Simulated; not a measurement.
# Dielectric response of Li2S (110) films, part 3 of 5

How well do thin antifluorite Li2S (110) films screen a perpendicular field?

Plane-wave DFT, PBE, built-in PAW (the session's first sound run).

So far. Step 7 (Field on, atoms free, 12 atoms, field -0.05 V/Å): The dipole is -0.0510 e·Å, and the gap on the mesh 3.605 eV. Step 8 (Response with the atoms relaxed, 12 atoms, units 4): The induced dipole is that of a conductor 7.97 Å thick.

### 9. Relaxing the slab, 18 atoms, units 6

This step: plane-wave DFT, PBE, built-in PAW.

System of this step: Li2S (110), 6 units. The cell holds 18 atoms: 6 S and 12 Li. Cell: a = 4.045 Å, b = 5.720 Å, c = 28.112 Å, α = 90.0°, β = 90.0°, γ = 90.0°. It derives from Li2S (antifluorite Li2S). Vacuum lies along c.

The next thickness, treated alike, so that differences show the interior and the faces cancel.

input.yaml

```yaml
crystal:
  lattice:
    - [4.04465079, 0.0, 0.0]
    - [0.0, 5.72, 0.0]
    - [0.0, 0.0, 28.111626971]
  atoms:
    - { symbol: S, position: [0.5, 0.5, 0.3201522277] }
    - { symbol: Li, position: [0.0, 0.75, 0.3201522277] }
    - { symbol: Li, position: [0.0, 0.25, 0.3201522277] }
    - { symbol: S, position: [0.0, 0.0, 0.3920913366] }
    - { symbol: Li, position: [0.5, 0.25, 0.3920913366] }
    - { symbol: Li, position: [0.5, 0.75, 0.3920913366] }
    - { symbol: S, position: [0.5, 0.5, 0.4640304455] }
    - { symbol: Li, position: [0.0, 0.75, 0.4640304455] }
    - { symbol: Li, position: [0.0, 0.25, 0.4640304455] }
    - { symbol: S, position: [0.0, 0.0, 0.5359695545] }
    - { symbol: Li, position: [0.5, 0.25, 0.5359695545] }
    - { symbol: Li, position: [0.5, 0.75, 0.5359695545] }
    - { symbol: S, position: [0.5, 0.5, 0.6079086634] }
    - { symbol: Li, position: [0.0, 0.75, 0.6079086634] }
    - { symbol: Li, position: [0.0, 0.25, 0.6079086634] }
    - { symbol: S, position: [0.0, 0.0, 0.6798477723] }
    - { symbol: Li, position: [0.5, 0.25, 0.6798477723] }
    - { symbol: Li, position: [0.5, 0.75, 0.6798477723] }
kpoints:
  mp_grid: { grid: [6, 6, 1] }
hamiltonian:
  xc: pbe
scf:
  occupations: { method: fixed }
  convergence: { dr2_threshold: 1.0e-09 }
efield:
  axis: 3
  dipole_correction: true
  ramp_position: 0.97
  ramp_width: 0.06
relax:
  f_tol: 0.003
  max_steps: 100
output:
  eigenvalues: true
  write_potential: true
  write_density: true
  volumetric_format: npy
  elf: true
```

Started as:

```
$ dft run input.yaml --threads 4 --pin off --max-ram 12288MiB --backend cpu --events-out ev --progress --plain --runs-dir out
```

Numbers of over 12 decimals in the logs are rounded to 6 here.

The program printed:

```text
[...]
Crystal: 18 atoms, lattice volume = 650.374 Å³
Basis set: ecut = 420 eV, 12763 PW (Γ), exchange–correlation on 60×80×384 points (8 copies of the dense FFT grid, shifted against one another)
Bands: 54, of which v1, the nominal top of the filled ones, is band 36 counted from 1 (35 counted from 0)
Symmetry: 4 space group operations
k-points: 16 of 36
[...]
- { symbol: Li, position: [0.5, 0.249428, 0.536065] }
    - { symbol: Li, position: [0.5, 0.750572, 0.536065] }
    - { symbol: S, position: [0.5, 0.5, 0.609098] }
    - { symbol: Li, position: [0, 0.752070, 0.607470] }
    - { symbol: Li, position: [0, 0.247930, 0.607470] }
    - { symbol: S, position: [0, -2.8642481635203692e-19, 0.677292] }
    - { symbol: Li, position: [0.5, 0.222872, 0.674671] }
    - { symbol: Li, position: [0.5, 0.777128, 0.674671] }
[key lines of the parts left out:]
SCF converged after 6 iterations
Free energy (F): -7891.574192 eV
Fermi energy:    -2.092512 eV
Dipole field:    D = 0.000000 V/Å  (p = 0.000000 e·Å, saw-weighted, corrected)
Work function:   Φ+ = 5.4240 eV   Φ− = 5.4240 eV
```

It took 1.8 min on 4 threads of Arm Neoverse V1, shared host; peak memory 1.3 GiB.

Relaxation path:

| step | energy less that of the first step (eV) | largest force component (eV/Å) |
| --- | --- | --- |
| 1 | 0.0000 | 0.7069 |
| 2 | -0.2883 | 0.1402 |
| 3 | -0.3066 | 0.0580 |
| 4 | -0.3093 | 0.0090 |
| 5 | -0.3093 | 0.0092 |
| 6 | -0.3094 | 0.0004 |

The run keeps the 4 symmetry operations that it works with, so distortions that break them were not tested.

The atoms that moved most (Å):

| atom | dx | dy | dz | length |
| --- | --- | --- | --- | --- |
| Li3 | 0.000 | 0.155 | 0.146 | 0.213 |
| Li2 | 0.000 | -0.155 | 0.146 | 0.213 |
| Li17 | 0.000 | -0.155 | -0.146 | 0.213 |
| Li18 | 0.000 | 0.155 | -0.146 | 0.213 |
| S16 | 0.000 | 0.000 | -0.072 | 0.072 |
| S1 | 0.000 | 0.000 | 0.072 | 0.072 |
| S4 | 0.000 | 0.000 | -0.033 | 0.033 |
| S13 | 0.000 | 0.000 | 0.033 | 0.033 |

The relaxed structure:

```cif
data_structure
_symmetry_space_group_name_H-M 'P 1'
_symmetry_Int_Tables_number 1
_cell_length_a 4.0447
_cell_length_b 5.7200
_cell_length_c 28.1116
_cell_angle_alpha 90.000
_cell_angle_beta 90.000
_cell_angle_gamma 90.000
_cell_volume 650.37
loop_
_atom_site_label
_atom_site_type_symbol
_atom_site_fract_x
_atom_site_fract_y
_atom_site_fract_z
_atom_site_occupancy
S1 S 0.50000 0.50000 0.32271 1
Li2 Li 0.00000 0.72287 0.32533 1
Li3 Li 0.00000 0.27713 0.32533 1
S4 S 0.00000 0.00000 0.39090 1
Li5 Li 0.50000 0.25207 0.39253 1
Li6 Li 0.50000 0.74793 0.39253 1
S7 S 0.50000 0.50000 0.46495 1
Li8 Li 0.00000 0.74943 0.46394 1
Li9 Li 0.00000 0.25057 0.46394 1
S10 S 0.00000 0.00000 0.53505 1
Li11 Li 0.50000 0.24943 0.53606 1
Li12 Li 0.50000 0.75057 0.53606 1
S13 S 0.50000 0.50000 0.60910 1
Li14 Li 0.00000 0.75207 0.60747 1
Li15 Li 0.00000 0.24793 0.60747 1
S16 S 0.00000 0.00000 0.67729 1
Li17 Li 0.50000 0.22287 0.67467 1
Li18 Li 0.50000 0.77713 0.67467 1
```

The relaxation took 6 steps and lowered the energy by 0.31 eV; the largest force on the free atoms ends at 3.8e-4 eV/Å.

The gap is 3.62 eV, with the valence edge 5.42 eV and the conduction edge 1.81 eV under the upper vacuum level.

### 10. Atoms held, 18 atoms, units 6, field 0.05 V/Å

input.yaml

```yaml
crystal:
  lattice:
    - [4.04465079, 0.0, 0.0]
    - [0.0, 5.72, 0.0]
    - [0.0, 0.0, 28.111626971]
  atoms:
    - { symbol: S, position: [0.5, 0.5, 0.3227082209] }
    - { symbol: Li, position: [0.0, 0.722871501, 0.3253287327] }
    - { symbol: Li, position: [0.0, 0.277128499, 0.3253287327] }
    - { symbol: S, position: [0.0, 0.0, 0.3909021137] }
    - { symbol: Li, position: [0.5, 0.2520697197, 0.3925297538] }
    - { symbol: Li, position: [0.5, 0.7479302803, 0.3925297538] }
    - { symbol: S, position: [0.5, 0.5, 0.4649521805] }
    - { symbol: Li, position: [0.0, 0.7494276884, 0.4639353317] }
    - { symbol: Li, position: [0.0, 0.2505723116, 0.4639353317] }
    - { symbol: S, position: [0.0, 0.0, 0.5350478191] }
    - { symbol: Li, position: [0.5, 0.2494276886, 0.5360646687] }
    - { symbol: Li, position: [0.5, 0.7505723114, 0.5360646687] }
    - { symbol: S, position: [0.5, 0.5, 0.6090978858] }
    - { symbol: Li, position: [0.0, 0.752069719, 0.6074702464] }
    - { symbol: Li, position: [0.0, 0.247930281, 0.6074702464] }
    - { symbol: S, position: [0.0, 0.0, 0.6772917787] }
    - { symbol: Li, position: [0.5, 0.2228715008, 0.6746712674] }
    - { symbol: Li, position: [0.5, 0.7771284992, 0.6746712674] }
kpoints:
  mp_grid: { grid: [6, 6, 1] }
hamiltonian:
  xc: pbe
scf:
  occupations: { method: fixed }
  convergence: { dr2_threshold: 1.0e-10 }
efield:
  axis: 3
  dipole_correction: true
  ramp_position: 0.97
  ramp_width: 0.06
  amplitude: 0.05
output:
  write_potential: true
  write_density: true
  volumetric_format: npy
```

The program printed:

```text
[...]
Crystal: 18 atoms, lattice volume = 650.374 Å³
Basis set: ecut = 420 eV, 12763 PW (Γ)
Bands: 54, of which v1, the nominal top of the filled ones, is band 36 counted from 1 (35 counted from 0)
Symmetry: 4 space group operations
k-points: 16 of 36
[...]
k-point 0: bands = [... 32 lower, -2.3068, -2.1736, -2.0985, -2.0756, 1.4850, 1.5918, 1.9502, 2.5206, ... 14 higher]
  k-point 1: bands = [... 32 lower, -2.2574, -2.2374, -2.1766, -2.1615, 1.6327, 1.7733, 2.1009, 2.6395, ... 14 higher]
  k-point 2: bands = [... 32 lower, -2.3980, -2.3854, -2.3180, -2.2317, 1.9544, 2.1204, 2.5066, 2.9403, ... 14 higher]
  k-point 15: bands = [... 32 lower, -2.5858, -2.5075, -2.2793, -2.1660, 3.1213, 3.2722, 3.2882, 3.3727, ... 14 higher]
[key lines of the parts left out:]
SCF converged after 12 iterations
Free energy (F): -7891.576058 eV
Fermi energy:    -2.075621 eV
Dipole field:    D = 0.017200 V/Å  (p = 0.061821 e·Å, saw-weighted, corrected)
```

The job ended after 22 s (4 threads; peak memory 1.3 GiB).

The dipole is 0.0618 e·Å, and the gap on the mesh 3.561 eV.

### 11. Atoms held, 18 atoms, units 6, field -0.05 V/Å

input.yaml: that of step 10 with these lines changed.

```diff
@@ -36,3 +36,3 @@
   ramp_width: 0.06
-  amplitude: 0.05
+  amplitude: -0.05
 output:
```

The program printed:

```text
[...]
Crystal: 18 atoms, lattice volume = 650.374 Å³
Basis set: ecut = 420 eV, 12763 PW (Γ)
Bands: 54, of which v1, the nominal top of the filled ones, is band 36 counted from 1 (35 counted from 0)
Symmetry: 4 space group operations
k-points: 16 of 36
[...]
k-point 0: bands = [... 32 lower, -2.3068, -2.1736, -2.0985, -2.0756, 1.4850, 1.5918, 1.9502, 2.5206, ... 14 higher]
  k-point 1: bands = [... 32 lower, -2.2574, -2.2374, -2.1766, -2.1615, 1.6327, 1.7733, 2.1009, 2.6395, ... 14 higher]
  k-point 2: bands = [... 32 lower, -2.3980, -2.3854, -2.3180, -2.2317, 1.9544, 2.1204, 2.5066, 2.9403, ... 14 higher]
  k-point 15: bands = [... 32 lower, -2.5858, -2.5075, -2.2793, -2.1660, 3.1213, 3.2722, 3.2882, 3.3727, ... 14 higher]
[key lines of the parts left out:]
SCF converged after 12 iterations
Free energy (F): -7891.576058 eV
Fermi energy:    -2.075621 eV
Dipole field:    D = -0.017200 V/Å  (p = -0.061820 e·Å, saw-weighted, corrected)
```

It took 22 s on 4 threads; peak memory 1.3 GiB; 85 s of CPU time.

The dipole is -0.0618 e·Å, and the gap on the mesh 3.561 eV.

### 12. Response with the atoms held, 18 atoms, units 6

This step: plane-wave DFT, PBE, built-in PAW; response to a field along the normal, atoms held.

Local field over the applied field, running mean. From the potentials at -0.05 and 0.05 V/Å; running mean over 2.022 Å, taken twice. Local field over applied field against z:

| z (Å) | local field over applied field |
| --- | --- |
| 4.5 | 0.997 |
| 5.0 | 0.992 |
| 5.5 | 0.980 |
| 6.0 | 0.954 |
| 6.5 | 0.900 |
| 7.0 | 0.811 |
| 7.5 | 0.688 |
| 8.0 | 0.545 |
| 8.5 | 0.406 |
| 9.0 | 0.299 |
| 9.5 | 0.235 |
| 10.0 | 0.215 |
| 10.5 | 0.225 |
| 11.0 | 0.244 |
| 11.5 | 0.260 |
| 12.0 | 0.267 |
| 12.5 | 0.265 |
| 13.0 | 0.258 |
| 13.5 | 0.251 |
| 14.0 | 0.248 |
| 14.5 | 0.250 |
| 15.0 | 0.256 |
| 15.5 | 0.263 |
| 16.0 | 0.267 |
| 16.5 | 0.263 |
| 17.0 | 0.248 |
| 17.5 | 0.229 |
| 18.0 | 0.215 |
| 18.5 | 0.227 |
| 19.0 | 0.280 |
| 19.5 | 0.378 |
| 20.0 | 0.512 |
| 20.5 | 0.657 |
| 21.0 | 0.786 |
| 21.5 | 0.883 |
| 22.0 | 0.944 |
| 22.5 | 0.976 |
| 23.0 | 0.991 |
| 23.5 | 0.996 |
| 24.0 | 0.999 |

The induced dipole is that of a conductor 9.67 Å thick.

### 13. Relaxing the slab, 27 atoms, units 9

This step: plane-wave DFT, PBE, built-in PAW.

System of this step: Li2S (110), 9 units. The cell holds 27 atoms: 9 S and 18 Li. Cell: a = 4.045 Å, b = 5.720 Å, c = 34.179 Å, α = 90.0°, β = 90.0°, γ = 90.0°. It derives from Li2S (antifluorite Li2S). Vacuum lies along c.

The next thickness, treated alike, so that differences show the interior and the faces cancel.

input.yaml

```yaml
crystal:
  lattice:
    - [4.04465079, 0.0, 0.0]
    - [0.0, 5.72, 0.0]
    - [0.0, 0.0, 34.1786031535]
  atoms:
    - { symbol: S, position: [0.5, 0.5, 0.2633226396] }
    - { symbol: Li, position: [0.0, 0.75, 0.2633226396] }
    - { symbol: Li, position: [0.0, 0.25, 0.2633226396] }
    - { symbol: S, position: [0.0, 0.0, 0.3224919797] }
    - { symbol: Li, position: [0.5, 0.25, 0.3224919797] }
    - { symbol: Li, position: [0.5, 0.75, 0.3224919797] }
    - { symbol: S, position: [0.5, 0.5, 0.3816613198] }
    - { symbol: Li, position: [0.0, 0.75, 0.3816613198] }
    - { symbol: Li, position: [0.0, 0.25, 0.3816613198] }
    - { symbol: S, position: [0.0, 0.0, 0.4408306599] }
    - { symbol: Li, position: [0.5, 0.25, 0.4408306599] }
    - { symbol: Li, position: [0.5, 0.75, 0.4408306599] }
    - { symbol: S, position: [0.5, 0.5, 0.5] }
    - { symbol: Li, position: [0.0, 0.75, 0.5] }
    - { symbol: Li, position: [0.0, 0.25, 0.5] }
    - { symbol: S, position: [0.0, 0.0, 0.5591693401] }
    - { symbol: Li, position: [0.5, 0.25, 0.5591693401] }
    - { symbol: Li, position: [0.5, 0.75, 0.5591693401] }
    - { symbol: S, position: [0.5, 0.5, 0.6183386802] }
    - { symbol: Li, position: [0.0, 0.75, 0.6183386802] }
    - { symbol: Li, position: [0.0, 0.25, 0.6183386802] }
    - { symbol: S, position: [0.0, 0.0, 0.6775080203] }
    - { symbol: Li, position: [0.5, 0.25, 0.6775080203] }
    - { symbol: Li, position: [0.5, 0.75, 0.6775080203] }
    - { symbol: S, position: [0.5, 0.5, 0.7366773604] }
    - { symbol: Li, position: [0.0, 0.75, 0.7366773604] }
    - { symbol: Li, position: [0.0, 0.25, 0.7366773604] }
kpoints:
  mp_grid: { grid: [6, 6, 1] }
hamiltonian:
  xc: pbe
scf:
  occupations: { method: fixed }
  convergence: { dr2_threshold: 1.0e-09 }
efield:
  axis: 3
  dipole_correction: true
  ramp_position: 0.97
  ramp_width: 0.06
relax:
  f_tol: 0.003
  max_steps: 100
output:
  eigenvalues: true
  dos: { projected: true, e_range: [-7, 7] }
  write_potential: true
  write_density: true
  volumetric_format: npy
checkpoint:
  write: rel9.run
  compress: false
  write_wavefunctions: false
```

The program printed:

```text
[...]
Crystal: 27 atoms, lattice volume = 790.736 Å³
Basis set: ecut = 420 eV, 15537 PW (Γ), exchange–correlation on 60×80×480 points (8 copies of the dense FFT grid, shifted against one another)
Bands: 81, of which v1, the nominal top of the filled ones, is band 54 counted from 1 (53 counted from 0)
Symmetry: 4 space group operations
k-points: 16 of 36
[...]
- { symbol: S, position: [0.5, 0.5, 0.617486] }
[...]
- { symbol: S, position: [0, -1.7971753182872905e-19, 0.678102] }
    - { symbol: Li, position: [0.5, 0.252173, 0.676886] }
    - { symbol: Li, position: [0.5, 0.747827, 0.676886] }
    - { symbol: S, position: [0.5, 0.5, 0.734335] }
    - { symbol: Li, position: [0, 0.722850, 0.732112] }
    - { symbol: Li, position: [0, 0.277150, 0.732112] }
[key lines of the parts left out:]
SCF converged after 8 iterations
Free energy (F): -11838.090293 eV
Fermi energy:    -1.322755 eV
Dipole field:    D = -0.000000 V/Å  (p = -0.000000 e·Å, saw-weighted, corrected)
Work function:   Φ+ = 5.4282 eV   Φ− = 5.4282 eV
```

Wall time 3.8 min (4 threads); peak memory 2 GiB; 15 min of CPU time.

Step by step:

| step | energy less that of the first step (eV) | largest force component (eV/Å) |
| --- | --- | --- |
| 1 | 0.0000 | 0.7083 |
| 2 | -0.2885 | 0.1393 |
| 3 | -0.3059 | 0.0536 |
| 4 | -0.3084 | 0.0271 |
| 5 | -0.3087 | 0.0096 |
| 6 | -0.3088 | 0.0007 |

Forces are held to the 4 operations that the run works with; a distortion that breaks them can't arise in this run.

The atoms that moved most (Å):

| atom | dx | dy | dz | length |
| --- | --- | --- | --- | --- |
| Li27 | 0.000 | 0.155 | -0.156 | 0.220 |
| Li26 | 0.000 | -0.155 | -0.156 | 0.220 |
| Li2 | 0.000 | -0.155 | 0.156 | 0.220 |
| Li3 | 0.000 | 0.155 | 0.156 | 0.220 |
| S25 | 0.000 | 0.000 | -0.080 | 0.080 |
| S1 | 0.000 | 0.000 | 0.080 | 0.080 |
| S7 | 0.000 | 0.000 | 0.029 | 0.029 |
| S19 | 0.000 | 0.000 | -0.029 | 0.029 |

Running mean over 2.022 Å of the planar mean; the ramp of the sawtooth is left out. Table of electron's electrostatic potential energy less the highest filled level by z:

| z (Å) | electron's electrostatic potential energy less the highest filled level (eV) |
| --- | --- |
| 4 | 5.43 |
| 5 | 5.43 |
| 6 | 5.41 |
| 7 | 5.18 |
| 8 | 2.67 |
| 9 | -0.483 |
| 10 | -1.02 |
| 11 | -0.625 |
| 12 | -0.556 |
| 13 | -0.637 |
| 14 | -0.670 |
| 15 | -0.614 |
| 16 | -0.640 |
| 17 | -0.631 |
| 18 | -0.643 |
| 19 | -0.613 |
| 20 | -0.665 |
| 21 | -0.644 |
| 22 | -0.564 |
| 23 | -0.595 |
| 24 | -1.01 |
| 25 | -0.610 |
| 26 | 1.85 |
| 27 | 5.03 |
| 28 | 5.40 |
| 29 | 5.43 |
| 30 | 5.43 |

The relaxation took 6 steps and lowered the energy by 0.31 eV; the largest force on the free atoms ends at 6.6e-4 eV/Å.

The gap is 3.51 eV, with the valence edge 5.43 eV and the conduction edge 1.92 eV under the upper vacuum level.

### 14. Atoms held, 27 atoms, units 9, field 0.05 V/Å

input.yaml

```yaml
crystal:
  lattice:
    - [4.04465079, 0.0, 0.0]
    - [0.0, 5.72, 0.0]
    - [0.0, 0.0, 34.1786031535]
  atoms:
    - { symbol: S, position: [0.5, 0.5, 0.2656653126] }
    - { symbol: Li, position: [0.0, 0.7228498754, 0.2678883411] }
    - { symbol: Li, position: [0.0, 0.2771501246, 0.2678883411] }
    - { symbol: S, position: [0.0, 0.0, 0.3218975195] }
    - { symbol: Li, position: [0.5, 0.2521726869, 0.3231142437] }
    - { symbol: Li, position: [0.5, 0.7478273131, 0.3231142437] }
    - { symbol: S, position: [0.5, 0.5, 0.3825142011] }
    - { symbol: Li, position: [0.0, 0.7492859523, 0.3819613431] }
    - { symbol: Li, position: [0.0, 0.2507140477, 0.3819613431] }
    - { symbol: S, position: [0.0, 0.0, 0.4408772817] }
    - { symbol: Li, position: [0.5, 0.2500086337, 0.4410926578] }
    - { symbol: Li, position: [0.5, 0.7499913663, 0.4410926578] }
    - { symbol: S, position: [0.5, 0.5, 0.5000000003] }
    - { symbol: Li, position: [0.0, 0.7496981962, 0.4999999999] }
    - { symbol: Li, position: [0.0, 0.2503018038, 0.4999999999] }
    - { symbol: S, position: [0.0, 0.0, 0.5591227188] }
    - { symbol: Li, position: [0.5, 0.250008634, 0.558907342] }
    - { symbol: Li, position: [0.5, 0.749991366, 0.558907342] }
    - { symbol: S, position: [0.5, 0.5, 0.6174857994] }
    - { symbol: Li, position: [0.0, 0.7492859525, 0.6180386567] }
    - { symbol: Li, position: [0.0, 0.2507140475, 0.6180386567] }
    - { symbol: S, position: [0.0, 0.0, 0.6781024808] }
    - { symbol: Li, position: [0.5, 0.2521726875, 0.6768857561] }
    - { symbol: Li, position: [0.5, 0.7478273125, 0.6768857561] }
    - { symbol: S, position: [0.5, 0.5, 0.7343346873] }
    - { symbol: Li, position: [0.0, 0.7228498757, 0.7321116587] }
    - { symbol: Li, position: [0.0, 0.2771501243, 0.7321116587] }
kpoints:
  mp_grid: { grid: [6, 6, 1] }
hamiltonian:
  xc: pbe
scf:
  occupations: { method: fixed }
  convergence: { dr2_threshold: 1.0e-10 }
efield:
  axis: 3
  dipole_correction: true
  ramp_position: 0.97
  ramp_width: 0.06
  amplitude: 0.05
output:
  write_potential: true
  write_density: true
  volumetric_format: npy
```

The program printed:

```text
[...]
Crystal: 27 atoms, lattice volume = 790.736 Å³
Basis set: ecut = 420 eV, 15537 PW (Γ)
Bands: 81, of which v1, the nominal top of the filled ones, is band 54 counted from 1 (53 counted from 0)
Symmetry: 4 space group operations
k-points: 16 of 36
[...]
k-point 0: bands = [... 50 lower, -1.4350, -1.3692, -1.2997, -1.2696, 2.1557, 2.3635, 2.5375, 2.8983, ... 23 higher]
  k-point 1: bands = [... 50 lower, -1.4692, -1.4549, -1.3694, -1.3489, 2.3272, 2.5233, 2.7145, 3.0593, ... 23 higher]
  k-point 2: bands = [... 50 lower, -1.5933, -1.5775, -1.5306, -1.4382, 2.6811, 2.8993, 3.1157, 3.4752, ... 23 higher]
  k-point 15: bands = [... 50 lower, -1.8508, -1.6947, -1.5408, -1.3458, 3.8401, 4.0055, 4.0709, 4.1656, ... 23 higher]
[key lines of the parts left out:]
SCF converged after 12 iterations
Free energy (F): -11838.093133 eV
Fermi energy:    -1.269635 eV
Dipole field:    D = 0.020703 V/Å  (p = 0.090472 e·Å, saw-weighted, corrected)
```

Wall time 48 s (4 threads); peak memory 2.1 GiB.

The dipole is 0.0905 e·Å, and the gap on the mesh 3.425 eV.

### 15. Atoms held, 27 atoms, units 9, field -0.05 V/Å

input.yaml: that of step 14 with these lines changed.

```diff
@@ -45,3 +45,3 @@
   ramp_width: 0.06
-  amplitude: 0.05
+  amplitude: -0.05
 output:
```

The program printed:

```text
[...]
Crystal: 27 atoms, lattice volume = 790.736 Å³
Basis set: ecut = 420 eV, 15537 PW (Γ)
Bands: 81, of which v1, the nominal top of the filled ones, is band 54 counted from 1 (53 counted from 0)
Symmetry: 4 space group operations
k-points: 16 of 36
[...]
k-point 0: bands = [... 50 lower, -1.4350, -1.3692, -1.2997, -1.2696, 2.1557, 2.3635, 2.5375, 2.8983, ... 23 higher]
  k-point 1: bands = [... 50 lower, -1.4692, -1.4549, -1.3694, -1.3489, 2.3272, 2.5232, 2.7145, 3.0593, ... 23 higher]
  k-point 2: bands = [... 50 lower, -1.5933, -1.5775, -1.5306, -1.4382, 2.6811, 2.8993, 3.1157, 3.4751, ... 23 higher]
  k-point 15: bands = [... 50 lower, -1.8508, -1.6947, -1.5408, -1.3458, 3.8401, 4.0055, 4.0709, 4.1656, ... 23 higher]
[key lines of the parts left out:]
SCF converged after 13 iterations
Free energy (F): -11838.093133 eV
Fermi energy:    -1.269640 eV
Dipole field:    D = -0.020703 V/Å  (p = -0.090470 e·Å, saw-weighted, corrected)
```

Run time: 51 s. Hardware: 4 threads; peak memory 2.1 GiB; 3.3 min of CPU time.

The dipole is -0.0905 e·Å, and the gap on the mesh 3.425 eV.

### 16. Response with the atoms held, 27 atoms, units 9

This step: plane-wave DFT, PBE, built-in PAW; response to a field along the normal, atoms held.

Local field over the applied field, running mean. From the potentials at -0.05 and 0.05 V/Å; running mean over 2.022 Å, taken twice. The local field over applied field by z:

| z (Å) | local field over applied field |
| --- | --- |
| 5 | 0.993 |
| 6 | 0.954 |
| 7 | 0.813 |
| 8 | 0.547 |
| 9 | 0.300 |
| 10 | 0.215 |
| 11 | 0.244 |
| 12 | 0.266 |
| 13 | 0.260 |
| 14 | 0.254 |
| 15 | 0.257 |
| 16 | 0.259 |
| 17 | 0.259 |
| 18 | 0.259 |
| 19 | 0.257 |
| 20 | 0.254 |
| 21 | 0.258 |
| 22 | 0.266 |
| 23 | 0.250 |
| 24 | 0.217 |
| 25 | 0.272 |
| 26 | 0.496 |
| 27 | 0.772 |
| 28 | 0.939 |
| 29 | 0.989 |

The induced dipole is that of a conductor 14.15 Å thick.

[end of part 3 of 5]

[Logs are printed without paths, hosts, clocks, repeated set-up lines and the standing remarks that a program may print on its own settings, such as how far it seeks lower states.]

[Hosts, paths, dates, database ids (printed as entryN), source tags and the programs' standing remarks are cut or masked in the printed files.]

[Maps of the electrostatic potential energy from the program leave out the sawtooth potential of an applied field or a dipole correction, so their vacuum need not be flat; planar profiles and work functions include it.]
